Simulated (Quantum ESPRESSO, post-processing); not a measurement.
# 1T-ZrS2, 2 layers, AA stacking, stepped through the share of short-range exact exchange, part 3 of 3

Wanted: a table for 1T-ZrS2, 2 layers, AA stacking against the share of short-range exact exchange, and what can be fitted to it.

Quantum ESPRESSO 7.5; plane-wave DFT, PBE, SG15 norm-conserving pseudopotentials.

So far. Step 2 (Relaxing cell and ions of the reference):  The last row is no step: it is a fresh SCF in the final cell with a new plane-wave basis, +0 meV from the row before.

## 7. Self-consistent run, 0.3

Level of this step: plane-wave DFT, screened hybrid with 0.3 exact exchange, SG15 norm-conserving pseudopotentials (Quantum ESPRESSO 7.5). input_dft overrides the functional of the files.

Input file m3.scf.in:

```
&control
  prefix = 'm3.scf'
  outdir = './out'
  pseudo_dir = './pseudo'
  calculation = 'scf'
  tprnfor = .true.
/
&system
  ibrav = 0
  nat = 6
  ntyp = 2
  ecutwfc = 60
  ecutrho = 240
  occupations = 'fixed'
  nbnd = 27
  input_dft = 'hse'
  exx_fraction = 0.3
  nqx1 = 3
  nqx2 = 3
  nqx3 = 1
  ecutfock = 60
/
&electrons
  conv_thr = 1e-08
  mixing_beta = 0.6
  electron_maxstep = 120
/
ATOMIC_SPECIES
  S   32.0600  S_ONCV_PBE-1.2.upf
  Zr  91.2240  Zr_ONCV_PBE-1.2.upf
CELL_PARAMETERS angstrom
  3.64342814400000 0.00000000000000 0.00000000000000
  -1.82171407200000 3.15530133000000 0.00000000000000
  0.00000000000000 0.00000000000000 24.50160826000000
ATOMIC_POSITIONS crystal
  S   0.666666666700 0.333333333300 0.322808680200
  Zr  0.000000000000 0.000000000000 0.382400058200
  S   0.333333333300 0.666666666700 0.441873952800
  S   0.666666666700 0.333333333300 0.558126047200
  Zr  0.000000000000 0.000000000000 0.617599941800
  S   0.333333333300 0.666666666700 0.677191319800
K_POINTS automatic
  9 9 1 0 0 0
```

The run is started by

```bash
OMP_NUM_THREADS=1 mpirun -n 4 pw.x -nk 4 -in m3.scf.in > m3.scf.out
```

Output:

```text
[banner, memory and clock lines left out]
Program PWSCF v.7.5 starts
[...]
Message from routine setup:
[...]
number of electrons       =        48.00
     number of Kohn-Sham states=           27
     kinetic-energy cutoff     =      60.0000  Ry
     charge density cutoff     =     240.0000  Ry
[...]
number of k points=    12
[...]
Dense  grid:   119017 G-vectors     FFT dimensions: (  36,  36, 240)
[...]
negative rho (up, down):  2.479E-04 0.000E+00
     Starting wfcs are random
[...]
estimated scf accuracy    <       0.56137652 Ry
[...]
estimated scf accuracy    <       1.21380662 Ry
[...]
estimated scf accuracy    <       0.06080261 Ry
[...]
estimated scf accuracy    <       0.10461776 Ry
[...]
negative rho (up, down):  2.870E-06 0.000E+00
[...]
estimated scf accuracy    <       0.00794060 Ry
[...]
negative rho (up, down):  2.566E-06 0.000E+00
[...]
estimated scf accuracy    <       0.00618787 Ry
[...]
negative rho (up, down):  3.632E-06 0.000E+00
[...]
estimated scf accuracy    <       0.00109625 Ry
[...]
negative rho (up, down):  5.654E-07 0.000E+00
[...]
estimated scf accuracy    <       0.00014107 Ry
[...]
negative rho (up, down):  3.730E-08 0.000E+00
[...]
estimated scf accuracy    <       0.00001090 Ry
[...]
negative rho (up, down):  1.231E-08 0.000E+00
[...]
estimated scf accuracy    <       0.00000330 Ry
[...]
estimated scf accuracy    <       0.00000080 Ry
[...]
estimated scf accuracy    <       0.00000002 Ry
[...]
estimated scf accuracy    <       0.00000008 Ry
[...]
highest occupied, lowest unoccupied level (ev):    -0.7000    1.4405
!    total energy              =    -272.23921491 Ry
     estimated scf accuracy    <          3.7E-09 Ry
     convergence has been achieved in   5 iterations
[...]
estimated scf accuracy    <       0.00000012 Ry
[...]
estimated scf accuracy    <       0.00000010 Ry
[...]
estimated scf accuracy    <       0.00000002 Ry
[...]
highest occupied, lowest unoccupied level (ev):    -0.7000    1.4405
!    total energy              =    -272.23921742 Ry
     estimated scf accuracy    <          3.0E-09 Ry
     convergence has been achieved in   4 iterations
[...]
estimated scf accuracy    <       0.00000004 Ry
[...]
estimated scf accuracy    <       0.00000018 Ry
[...]
highest occupied, lowest unoccupied level (ev):    -0.7000    1.4403
!    total energy              =    -272.23921777 Ry
     estimated scf accuracy    <          4.2E-10 Ry
     convergence has been achieved in   3 iterations
[...]
highest occupied, lowest unoccupied level (ev):    -0.7001    1.4404
!    total energy              =    -272.23921782 Ry
     estimated scf accuracy    <          3.3E-09 Ry
     convergence has been achieved in   1 iterations
[...]
!!   total energy              =    -272.23921783 Ry
[...]
Total force =     0.018022     Total SCF correction =     0.000148
[...]
```

Wall time 5.9 min (4 MPI ranks of Arm Neoverse V1, shared host); peak memory 6.6 GiB.

Numbers from this step:

| Item | Value |
| --- | --- |
| free energy | -3704.0033 eV |
| valence top, on the run's zero | -0.7001 eV |
| conduction bottom, on the run's zero | 1.440 eV |
| gap by band count | 2.140 eV |

## 8. SCF with pw.x, 0.4

Level of this step: plane-wave DFT, screened hybrid with 0.4 exact exchange, SG15 norm-conserving pseudopotentials (Quantum ESPRESSO 7.5). input_dft overrides the functional of the files.

m4.scf.in is the input of step 7 with these lines changed:

```diff
@@ -1,3 +1,3 @@
 &control
-  prefix = 'm3.scf'
+  prefix = 'm4.scf'
   outdir = './out'
@@ -16,3 +16,3 @@
   input_dft = 'hse'
-  exx_fraction = 0.3
+  exx_fraction = 0.4
   nqx1 = 3
```

The run is started by

```bash
OMP_NUM_THREADS=1 mpirun -n 4 pw.x -nk 4 -in m4.scf.in > m4.scf.out
```

Output:

```text
[banner, memory and clock lines left out]
Program PWSCF v.7.5 starts
[...]
Message from routine setup:
[...]
number of electrons       =        48.00
     number of Kohn-Sham states=           27
     kinetic-energy cutoff     =      60.0000  Ry
     charge density cutoff     =     240.0000  Ry
[...]
number of k points=    12
[...]
Dense  grid:   119017 G-vectors     FFT dimensions: (  36,  36, 240)
[...]
negative rho (up, down):  2.479E-04 0.000E+00
     Starting wfcs are random
[...]
estimated scf accuracy    <       0.56137652 Ry
[...]
estimated scf accuracy    <       1.21380662 Ry
[...]
estimated scf accuracy    <       0.06080261 Ry
[...]
estimated scf accuracy    <       0.10461776 Ry
[...]
negative rho (up, down):  2.870E-06 0.000E+00
[...]
estimated scf accuracy    <       0.00794060 Ry
[...]
negative rho (up, down):  2.566E-06 0.000E+00
[...]
estimated scf accuracy    <       0.00618787 Ry
[...]
negative rho (up, down):  3.632E-06 0.000E+00
[...]
estimated scf accuracy    <       0.00109625 Ry
[...]
negative rho (up, down):  5.654E-07 0.000E+00
[...]
estimated scf accuracy    <       0.00014107 Ry
[...]
negative rho (up, down):  3.730E-08 0.000E+00
[...]
estimated scf accuracy    <       0.00001090 Ry
[...]
negative rho (up, down):  1.231E-08 0.000E+00
[...]
estimated scf accuracy    <       0.00000330 Ry
[...]
estimated scf accuracy    <       0.00000080 Ry
[...]
estimated scf accuracy    <       0.00000002 Ry
[...]
estimated scf accuracy    <       0.00000009 Ry
[...]
estimated scf accuracy    <       0.00000004 Ry
[...]
highest occupied, lowest unoccupied level (ev):    -0.9755    1.5626
!    total energy              =    -272.24600894 Ry
     estimated scf accuracy    <          2.4E-09 Ry
     convergence has been achieved in   3 iterations
[...]
estimated scf accuracy    <       0.00000003 Ry
[...]
estimated scf accuracy    <       0.00000010 Ry
[...]
highest occupied, lowest unoccupied level (ev):    -0.9756    1.5624
!    total energy              =    -272.24600931 Ry
     estimated scf accuracy    <          1.1E-09 Ry
     convergence has been achieved in   3 iterations
[...]
highest occupied, lowest unoccupied level (ev):    -0.9754    1.5627
!    total energy              =    -272.24600938 Ry
     estimated scf accuracy    <          8.9E-09 Ry
     convergence has been achieved in   1 iterations
[...]
estimated scf accuracy    <       0.00000005 Ry
[...]
estimated scf accuracy    <       0.00000020 Ry
[...]
highest occupied, lowest unoccupied level (ev):    -0.9755    1.5625
!    total energy              =    -272.24600940 Ry
     estimated scf accuracy    <          1.7E-09 Ry
     convergence has been achieved in   3 iterations
[...]
!!   total energy              =    -272.24600940 Ry
[...]
Total force =     0.024179     Total SCF correction =     0.000122
[...]
```

The job ended after 7.3 min (4 MPI ranks; peak memory 6.6 GiB; 29 min of CPU time).

This step gave:

```
free energy                          : -3704.0957 eV
valence top, on the run's zero       : -0.9755 eV
conduction bottom, on the run's zero : 1.562 eV
gap by band count                    : 2.538 eV
```

## 9. The series side by side

The series in one table:

```tsv
the share of short-range exact exchange (0.25 is HSE06, 0 is PBE)	gap on the mesh (eV)	vacuum level over the valence top (eV)
0	1.048	6.385
0.125	1.483	6.73
0.25	1.947	7.087
0.3	2.14	7.233
0.4	2.538	7.53
```

## 10. A check by hand

A line through all members has gap = 1.031 + 3.721 α eV and misses single members by up to 0.018 eV; a gap of 1.55 eV, 0.5 above the first member's, would need α = (1.55 − 1.031)/3.721 = 0.14.

## 11. Summary of results

```yaml
gap_at_a_share_of_0p25_hse06: 1.95 eV
gap_on_the_mesh_at_0_and_at_0p4: 1.05, 2.54 eV
vacuum_level_over_the_valence_top_at_0_and_at_0p4: 6.39, 7.53 eV
```

What this shows: The series holds 5 members; gap at a share of 0.25 (HSE06): 1.95 eV. From 0 to 0.4 the gap on the mesh rises from 1.05 to 2.54 eV. From 0 to 0.4 the vacuum level over the valence top rises from 6.39 to 7.53 eV. The valence top sinks by 2.86 eV and the gap opens by 3.72 eV per unit share, so the valence top carries 77 % of the opening. Gaps are those of the mesh; no spin-orbit coupling; the q mesh was not tested; the geometry stays that of PBE-D3(BJ).

[Logs are printed without paths, hosts, clocks, repeated set-up lines and the standing remarks that a program may print on its own settings, such as how far it seeks lower states.]

[Hosts, paths, dates, database ids (printed as entryN), source tags and the programs' standing remarks are cut or masked in the printed files.]

[Maps of the electrostatic potential energy from the unnamed code leave out the sawtooth potential of an applied field or a dipole correction, so their vacuum need not be flat; planar profiles and work functions include it.]
